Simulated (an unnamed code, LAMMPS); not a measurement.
# Amorphous carbon (111 atoms): cheaper and dearer calculations compared, part 2 of 3

Aim: see how far forces, energy and pressure of amorphous carbon (111 atoms) move when the settings change, and what each change costs. A setting counts as converged where the r.m.s. difference of forces stays under 1 % of the r.m.s. force.

unnamed code; Kohn-Sham DFT, PBE, PAW (set soft_2), plane waves.

The cell: 111 C. The quench rate of 200 K/ps is many orders above laboratory rates. The network of bonds at the start is that of the classical potential that made the cell.

So far. Step 4 (Support functions high): Forces differ from the reference by 0.80 meV/Å r.m.s., 0.048 % of their size, well within a tolerance of 1 %; the energy by -3.5 meV/atom. It took 7.1 min and 21 cycles; the reference's time can't be set against it, since the two runs asked for unlike analyses.

## 5. Cutoff 300 eV

A lower cutoff means fewer plane waves; the question is what that does to the forces. It goes from 420 to 300 eV.

This step: Kohn-Sham DFT, PBE, PAW (set soft_2), plane waves (unnamed code).

Input file input.yaml:

```yaml
crystal:
  lattice:
    - [9.8044, 0.0, 0.0]
    - [0.0, 9.8044, 0.0]
    - [0.0, 0.0, 9.8044]
  atoms:
    [... the 111 atom lines of step 3 ...]
kpoints:
  mp_grid: { grid: [2, 2, 2] }
hamiltonian:
  xc: pbe
scf:
  occupations: { method: fermi_dirac, width: 0.025 }
output:
  forces: true
  stress: true
  populations: intrinsic
  dos:
    method: { smearing: { sigma: 0.1 } }
    de: 0.1
    projected: { site_lists: { C: [C] } }
  eigenvalues: true
basis:
  ecutwfc: "300 eV"
```

Launch:

```console
$ dft run input.yaml --threads 4 --pin off --max-ram 8192MiB --backend cpu --events-out ev --progress --plain --runs-dir out
```

Numbers of over 12 decimals in the logs are rounded to 6 here.

Output:

```text
Warning: basis.ecutwfc = 300 eV is below the records' recommended 420 eV, and the density's cutoff is lower with it unless basis.ecutrho_ratio is high enough to keep the records' density cutoff: compare with a run at a higher cutoff
[...]
Crystal: 111 atoms, lattice volume = 942.460 Å³
Basis set: ecut = 300 eV, 11067 PW (Γ), exchange–correlation on 120×120×120 points (8 copies of the dense FFT grid, shifted against one another)
Bands: 333, of which v1, the nominal top of the filled ones, is band 222 counted from 1 (221 counted from 0)
Symmetry: 1 space group operations
[...]
k-points: 8
[...]
SCF iter   1: F=—  HF=-27725.522913 eV  |F-HF|=—  |Δ(HF+E_count)|=         —  Δρ=1.78e-2  dr2=3.78e0  ethr=1.77e-3  ⟨swp⟩=6.0  Hψ=11696  notcnv=0  defer=501
[...]
SCF iter  12: F=-27725.202314 eV  HF=-27725.202314 eV  |F-HF|=5.36e-8  |Δ(HF+E_count)|=   3.02e-8  Δρ=2.29e-6  dr2=7.33e-8  ethr=2.25e-11  ⟨swp⟩=17.2  Hψ=16591  notcnv=0
SCF 1 converged in 12 iterations: F = -27725.202314 eV  dr2 = 7.33e-8
[...]
SCF converged after 12 iterations
Free energy (F): -27725.202314 eV
[...]
Internal energy: -27725.143547 eV  (E = F + TS)
E sigma→0 (E₀):  -27725.172931 eV
Entropy (-TS):   -0.058767 eV (-0.529 meV/atom)
Fermi energy:    7.597176 eV
[...]
--- Forces (eV/Å), atoms counted from 1 ---
  atom   1  C     -0.95743568    -2.12701272    -3.20898590
  atom   2  C      0.37215885     2.66380636     0.34688311
  atom   3  C     -1.28089028    -4.47392770     2.27512887
  atom   4  C     -2.37543673     1.12311817    -1.38067100
  atom   5  C     -3.74608952     1.07410012     1.47670777
  atom   6  C      2.19616726    -1.83618306     1.27798971
  atom   7  C     -1.34555398    -1.65306519     0.17255357
  atom   8  C     -0.01140138    -1.04084981     1.17814188
  atom   9  C      1.26432354     3.56820175     0.74206346
  atom  10  C      0.23607580    -0.55857071     0.90518955
  atom  11  C      1.55641862     0.59611666     0.30113027
  atom  12  C     -1.02194360     0.22213287     1.68477854
  atom  13  C      2.09651602    -0.28244693    -1.50757435
  atom  14  C     -3.68067809    -0.79981979    -1.55680920
[...]
atom 110  C      1.83585042     0.84122913    -3.30958653
  atom 111  C      1.08020260    -2.01475714    -0.11260752
  max |Σ_I F_I| component: 1.61e-4 eV/Å
--- Stress (GPa, compression-positive) ---
      -25.950127      -5.365708       1.740324
       -5.365709     -17.583305      -3.302785
        1.740323      -3.302785     -21.908031
  P = ⅓ Tr σ = -21.8138 GPa (-218.138 kbar)
--- Band table (eV; the first three rows and the last of 8) ---
[...]
--- intrinsic populations: 111 sites ---
  site symbol       q [e]
     0      C      3.9689
     1      C      4.0004
     2      C      3.9923
[...]
110      C      3.9855
  spilling = 0.000000 (of n_electrons = 444.000000)
```

It took 74 s on 4 threads of Arm Neoverse V2, shared host; peak memory 4.2 GiB.

The program notes that the cutoff lies under the one recommended for these potentials.

Forces differ from the reference by 70 meV/Å r.m.s., 4.2 % of their size, over a tolerance of 1 %; the energy by +113 meV/atom and the pressure by +0.24 GPa. The setting is coarser than the default on purpose.

## 6. Support functions low

The cell is solved in localised support functions. The level low gives here a grid of 48×48×48 points and a radius of 3.27 Å.

This step: Kohn-Sham DFT, PBE, PAW (set soft_2), localised support functions (low) (unnamed code).

input.yaml, the sections that differ from step 5:

```yaml
scf:
  occupations: { method: fermi_dirac, width: 0.025 }
  eigensolver: { kind: { support_functions: { accuracy: low } } }
  max_iter: 150
output:
  forces: true
  stress: true
  eigenvalues: true
# crystal, kpoints, hamiltonian: as in step 5
# basis: removed
```

Output:

```text
[...]
Crystal: 111 atoms, lattice volume = 942.460 Å³
Basis set: ecut = 420 eV, 18349 PW (Γ), exchange–correlation on 144×144×144 points (8 copies of the dense FFT grid, shifted against one another)
Bands: 267, of which v1, the nominal top of the filled ones, is band 222 counted from 1 (221 counted from 0)
Symmetry: 1 space group operations
k-points: 8
[...]
Eigensolver: Support functions (low, 48×48×48 points, laid for a spacing of at most 0.228497 Å, radius 3.268559 Å, 1 species' potentials softened for the grid, 1 wholly corrected for its errors in the mean over positions, 1 with the egg-box correction, energy correction by stochastic trace)
[...]
SCF iter   1: F=—  HF=-27734.309396 eV  |F-HF|=—  |Δ(HF+E_count)|=         —  Δρ=9.41e-2  dr2=8.20e1  ethr=1.00e-1
[...]
SCF iter  13: F=—  HF=-27738.141102 eV  |F-HF|=—  |Δ(HF+E_count)|=   1.07e-3  Δρ=4.56e-5  dr2=4.31e-5  ethr=3.23e-8  κ⁻¹=3.4e-4(r=7)
SCF iter  14: F=-27738.141996 eV  HF=-27738.142001 eV  |F-HF|=4.85e-6  |Δ(HF+E_count)|=   8.99e-4  Δρ=2.91e-5  dr2=1.68e-5  ethr=9.70e-9
SCF 1 converged in 14 iterations: F = -27738.156955 eV  dr2 = 1.68e-5
[...]
SCF converged after 14 iterations
[...]
Free energy (F): -27738.156955 eV
[...]
Internal energy: -27738.098331 eV  (E = F + TS)
E sigma→0 (E₀):  -27738.127643 eV
Entropy (-TS):   -0.058624 eV (-0.528 meV/atom)
Fermi energy:    7.571781 eV
[...]
Σ components = -27738.156955   (vs F -27738.156955, Δ=0.00e0)
--- Forces (eV/Å), atoms counted from 1 ---
  atom   1  C     -0.95810414    -2.03024282    -3.09177100
  atom   2  C      0.35263803     2.69266896     0.30983626
  atom   3  C     -1.23798197    -4.46408146     2.10748959
  atom   4  C     -2.26197311     1.07735706    -1.44457854
[...]
atom 111  C      1.04546255    -1.95783643    -0.18144973
  max |Σ_I F_I| component: 2.52e-3 eV/Å
--- Stress (GPa, compression-positive) ---
      -26.243857      -5.274000       1.748568
       -5.273998     -17.850623      -3.311966
        1.748566      -3.311967     -22.099436
  P = ⅓ Tr σ = -22.0646 GPa (-220.646 kbar)
--- Band table (eV; the first three rows and the last of 8) ---
[...]
```

Wall time 2.7 min (4 threads); peak memory 2 GiB; 9.9 min of CPU time.

Keys that differ from the reference: support_functions.accuracy = "low" and scf.max_iter = 150.

Forces differ from the reference by 0.95 meV/Å r.m.s., 0.058 % of their size, well within a tolerance of 1 %; the energy by -3.5 meV/atom. It took 2.7 min and 14 cycles; the reference's time can't be set against it, since the two runs asked for unlike analyses.

## 7. Γ point alone

Γ alone is the cheapest sampling; it is sound only if the cell is large enough.

This step: Kohn-Sham DFT, PBE, PAW (set soft_2), plane waves (unnamed code).

input.yaml, the sections that differ from step 6:

```yaml
kpoints:
  mp_grid: { grid: [1, 1, 1] }
scf:
  occupations: { method: fermi_dirac, width: 0.025 }
output:
  forces: true
  stress: true
  populations: true
  dos:
    method: { smearing: { sigma: 0.08 } }
    de: 0.1
    projected: { site_lists: { C: [C] } }
  eigenvalues: true
# crystal, hamiltonian: as in step 6
```

Output:

```text
[...]
Crystal: 111 atoms, lattice volume = 942.460 Å³
Basis set: ecut = 420 eV, 18349 PW (Γ), exchange–correlation on 144×144×144 points (8 copies of the dense FFT grid, shifted against one another)
Bands: 333, of which v1, the nominal top of the filled ones, is band 222 counted from 1 (221 counted from 0)
Symmetry: 1 space group operations
[...]
k-points: 1
[...]
SCF iter   1: F=—  HF=-27738.053125 eV  |F-HF|=—  |Δ(HF+E_count)|=         —  Δρ=1.59e-2  dr2=3.99e0  ethr=1.77e-3  ⟨swp⟩=6.0  Hψ=1470  notcnv=0  defer=64
[...]
SCF iter  12: F=-27737.575478 eV  HF=-27737.575478 eV  |F-HF|=6.47e-8  |Δ(HF+E_count)|=   3.70e-8  Δρ=2.49e-6  dr2=8.68e-8  ethr=2.25e-11  ⟨swp⟩=23.0  Hψ=2017  notcnv=0
SCF 1 converged in 12 iterations: F = -27737.575478 eV  dr2 = 8.68e-8
[...]
SCF converged after 12 iterations
Free energy (F): -27737.575478 eV
[...]
Internal energy: -27737.492670 eV  (E = F + TS)
E sigma→0 (E₀):  -27737.534074 eV
Entropy (-TS):   -0.082808 eV (-0.746 meV/atom)
Fermi energy:    7.590410 eV
[...]
--- Forces (eV/Å), atoms counted from 1 ---
  atom   1  C     -0.96060516    -2.15395223    -3.08488161
  atom   2  C      0.37164756     2.62454909     0.18540268
  atom   3  C     -1.44217843    -4.45369441     1.90436150
  atom   4  C     -2.11323715     1.08265481    -1.38133475
  atom   5  C     -3.35851930     1.02395637     1.56358404
  atom   6  C      2.11319381    -1.92771069     1.02741541
  atom   7  C     -1.23811847    -1.67240869    -0.02122387
  atom   8  C      0.00122938    -1.03065523     0.96430363
  atom   9  C      1.27248120     3.61006553     0.66666682
  atom  10  C     -0.03373632    -0.53029653     1.50260250
  atom  11  C      1.38357217     0.44547283     0.26187949
  atom  12  C     -0.84177092     0.35160536     1.78841758
  atom  13  C      2.03556123    -0.39336093    -1.40685136
  atom  14  C     -3.47973312    -0.63603658    -1.63933022
[...]
atom 110  C      1.93187008     0.76641168    -3.37807748
  atom 111  C      0.92093883    -2.26926409     0.06889029
  max |Σ_I F_I| component: 1.10e-4 eV/Å
--- Stress (GPa, compression-positive) ---
      -26.184850      -4.984377       1.933191
       -4.984377     -17.986606      -3.601982
        1.933190      -3.601983     -21.989751
  P = ⅓ Tr σ = -22.0537 GPa (-220.537 kbar)
--- Band table (eV) ---
[...]
--- Löwdin populations: 111 sites ---
  site symbol       q [e]
     0      C      3.9395
     1      C      3.9584
     2      C      3.9730
[...]
110      C      3.9525
  spilling = 0.007430 (of n_electrons = 444.000000)
```

Elapsed: 13 s, on 4 threads; peak memory 1.2 GiB; 50 s of CPU time.

Forces differ from the reference by 156 meV/Å r.m.s., 9.4 % of their size, far over a tolerance of 1 %; the energy by +1.7 meV/atom. The setting is coarser than the default on purpose.

## 8. Dispersion D3(BJ)

Semilocal functionals miss long-range dispersion, so a term for it is added. Such a term doesn't depend on the density, so the levels stay.

This step: Kohn-Sham DFT, PBE+D3(BJ), PAW (set soft_2), plane waves (unnamed code).

input.yaml, the sections that differ from step 7:

```yaml
kpoints:
  mp_grid: { grid: [2, 2, 2] }
hamiltonian:
  xc: pbe
  dispersion: d3bj
output:
  forces: true
  stress: true
  populations: true
  dos:
    method: { smearing: { sigma: 0.1 } }
    de: 0.1
    projected: { site_lists: { C: [C] } }
  eigenvalues: true
# crystal, scf: as in step 7
```

Output:

```text
[...]
Crystal: 111 atoms, lattice volume = 942.460 Å³
Basis set: ecut = 420 eV, 18349 PW (Γ), exchange–correlation on 144×144×144 points (8 copies of the dense FFT grid, shifted against one another)
Bands: 333, of which v1, the nominal top of the filled ones, is band 222 counted from 1 (221 counted from 0)
Symmetry: 1 space group operations
[...]
k-points: 8
[...]
SCF iter   1: F=—  HF=-27756.164258 eV  |F-HF|=—  |Δ(HF+E_count)|=         —  Δρ=1.55e-2  dr2=3.66e0  ethr=1.77e-3  ⟨swp⟩=6.0  Hψ=11452  notcnv=0  defer=557
[...]
SCF iter  11: F=—  HF=-27755.705255 eV  |F-HF|=—  |Δ(HF+E_count)|=   1.79e-7  Δρ=5.85e-6  dr2=4.60e-7  ethr=7.11e-10  ⟨swp⟩=2.1  Hψ=2963  notcnv=0  defer=764
SCF iter  12: F=-27755.705255 eV  HF=-27755.705255 eV  |F-HF|=4.72e-8  |Δ(HF+E_count)|=   4.12e-8  Δρ=2.15e-6  dr2=6.39e-8  ethr=2.25e-11  ⟨swp⟩=19.9  Hψ=16129  notcnv=0
SCF 1 converged in 12 iterations: F = -27755.705255 eV  dr2 = 6.39e-8
[...]
SCF converged after 12 iterations
Free energy (F): -27755.705255 eV
[...]
Internal energy: -27755.646596 eV  (E = F + TS)
E sigma→0 (E₀):  -27755.675925 eV
Entropy (-TS):   -0.058659 eV (-0.528 meV/atom)
Fermi energy:    7.572391 eV
[...]
Σ components = -27755.705255   (vs F -27755.705255, Δ=0.00e0)
--- Forces (eV/Å), atoms counted from 1 ---
  atom   1  C     -0.96157674    -2.03148867    -3.09810515
  atom   2  C      0.37533567     2.75752338     0.32230087
  atom   3  C     -1.23266952    -4.54389217     2.17687227
  atom   4  C     -2.26301314     1.08283726    -1.44779759
[...]
atom 111  C      1.04543418    -1.98360111    -0.17478978
  max |Σ_I F_I| component: 1.60e-4 eV/Å
--- Stress (GPa, compression-positive) ---
      -27.779236      -5.324161       1.752832
       -5.324162     -19.650162      -3.358159
        1.752831      -3.358159     -23.727246
  P = ⅓ Tr σ = -23.7189 GPa (-237.189 kbar)
--- Band table (eV; the first three rows and the last of 8) ---
[...]
--- Löwdin populations: 111 sites ---
  site symbol       q [e]
     0      C      3.9403
     1      C      3.9720
     2      C      3.9638
[...]
110      C      3.9546
  spilling = 0.007413 (of n_electrons = 444.000000)
```

It took 2 min on 4 threads; peak memory 6.6 GiB; 7.7 min of CPU time.

Forces differ from the reference by 57 meV/Å r.m.s., 3.5 % of their size; the pressure by -1.7 GPa.

## 9. Functional r2SCAN (500 eV)

The meta-GGA r2SCAN uses the kinetic energy density as well as the density and its gradient. Besides, the cutoff goes from 420 to 500 eV.

This step: Kohn-Sham DFT, r2SCAN, PAW (set soft_2), plane waves (unnamed code).

input.yaml, the sections that differ from step 8:

```yaml
hamiltonian:
  xc: r2scan
output:
  forces: true
  stress: true
  populations: intrinsic
  dos:
    method: { smearing: { sigma: 0.08 } }
    de: 0.1
    projected: { site_lists: { C: [C] } }
  eigenvalues: true
# crystal, kpoints, scf: as in step 8
```

Output:

```text
[...]
Crystal: 111 atoms, lattice volume = 942.460 Å³
Basis set: ecut = 500 eV, 23847 PW (Γ), exchange–correlation on 288×288×288 points (64 copies of the dense FFT grid, shifted against one another)
Bands: 333, of which v1, the nominal top of the filled ones, is band 222 counted from 1 (221 counted from 0)
Symmetry: 1 space group operations
[...]
k-points: 8
[...]
SCF iter   1: F=—  HF=-27810.483202 eV  |F-HF|=—  |Δ(HF+E_count)|=         —  Δρ=1.67e-2  dr2=3.53e0  dr2_τ=1.42e1  ethr=1.77e-3  ⟨swp⟩=6.0  Hψ=11746  notcnv=0  defer=512
[...]
SCF iter  12: F=—  HF=-27811.935428 eV  |F-HF|=—  |Δ(HF+E_count)|=   8.86e-8  Δρ=3.31e-6  dr2=1.46e-7  dr2_τ=8.33e-9  ethr=2.34e-10  ⟨swp⟩=2.1  Hψ=3523  notcnv=0  defer=764
SCF iter  13: F=-27811.935428 eV  HF=-27811.935428 eV  |F-HF|=1.77e-8  |Δ(HF+E_count)|=   1.02e-8  Δρ=1.31e-6  dr2=2.54e-8  dr2_τ=9.46e-10  ethr=2.25e-11  ⟨swp⟩=19.0  Hψ=15363  notcnv=0
SCF 1 converged in 13 iterations: F = -27811.935428 eV  dr2 = 2.54e-8
[...]
SCF converged after 13 iterations
Free energy (F): -27811.935428 eV
[...]
Internal energy: -27811.879629 eV  (E = F + TS)
E sigma→0 (E₀):  -27811.907528 eV
Entropy (-TS):   -0.055799 eV (-0.503 meV/atom)
Fermi energy:    7.538938 eV
[...]
Σ components = -27811.935428   (vs F -27811.935428, Δ=0.00e0)
--- Forces (eV/Å), atoms counted from 1 ---
  atom   1  C     -1.00851977    -2.10016754    -3.12861293
  atom   2  C      0.34289661     2.91130702     0.27331541
  atom   3  C     -1.21301633    -4.75615648     2.06762902
  atom   4  C     -2.32305330     1.11765915    -1.59378759
[...]
atom 111  C      1.08683431    -2.01271000    -0.21951616
  max |Σ_I F_I| component: 1.52e-4 eV/Å
--- Stress (GPa, compression-positive) ---
      -30.169724      -5.451696       1.886746
       -5.451696     -21.067816      -3.529741
        1.886746      -3.529741     -25.587198
  P = ⅓ Tr σ = -25.6082 GPa (-256.082 kbar)
--- Band table (eV; the first three rows and the last of 8) ---
[...]
--- intrinsic populations: 111 sites ---
  site symbol       q [e]
     0      C      3.9624
     1      C      4.0019
     2      C      3.9913
[...]
110      C      3.9791
  spilling = -0.000000 (of n_electrons = 444.000000)
```

The job ended after 3.2 min (4 threads; peak memory 6.5 GiB).

The program notes that it cut back its work space to fit the memory limit.

Forces differ from the reference by 98 meV/Å r.m.s., 5.9 % of their size; the pressure by -3.6 GPa. It took 3.2 min and 13 cycles; the reference's time can't be set against it, since the two runs asked for unlike analyses.

## 10. The ladder side by side

Differences are against the plane-wave reference (Kohn-Sham DFT, PBE, PAW (set soft_2), plane waves), whose r.m.s. force component is 1.65 eV/Å. Energies are set beside the reference only for runs with its functional, potentials and electron count. The program adds a Pulay correction for the finite basis to its stress, so pressure follows the cutoff otherwise than in a code without one. Times are for 4 threads of Arm Neoverse V2, shared host. The reference's time includes the DOS and grids, which some other runs skip.

```
                       run  Δ force, r.m.s. (meV/Å)  share of r.m.s. force (%)  Δ energy (meV/atom)  Δ pressure (GPa)  cycles     time  host memory (GiB)
                 reference                        -                          -                    -                 -      12    2 min                6.6
    support functions high                    0.798                     0.0483                -3.51           -0.0189      21  7.1 min                4.0
             cutoff 300 eV                     70.1                       4.25                  113             0.242      12     74 s                4.2
     support functions low                    0.952                     0.0576                -3.51           -0.0089      14  2.7 min                2.0
             Γ point alone                      156                       9.42                 1.73             0.002      12     13 s                1.2
         dispersion D3(BJ)                     57.1                       3.46                    -             -1.66      12    2 min                6.6
functional r2SCAN (500 eV)                     98.1                       5.94                    -             -3.55      13  3.2 min                6.5
```

(Continued in part 3 of 3.)

[Logs are printed without paths, hosts, clocks, repeated set-up lines and the standing remarks that a program may print on its own settings, such as how far it seeks lower states.]

[Hosts, paths, dates, database ids (printed as entryN), source tags and the programs' standing remarks are cut or masked in the printed files.]
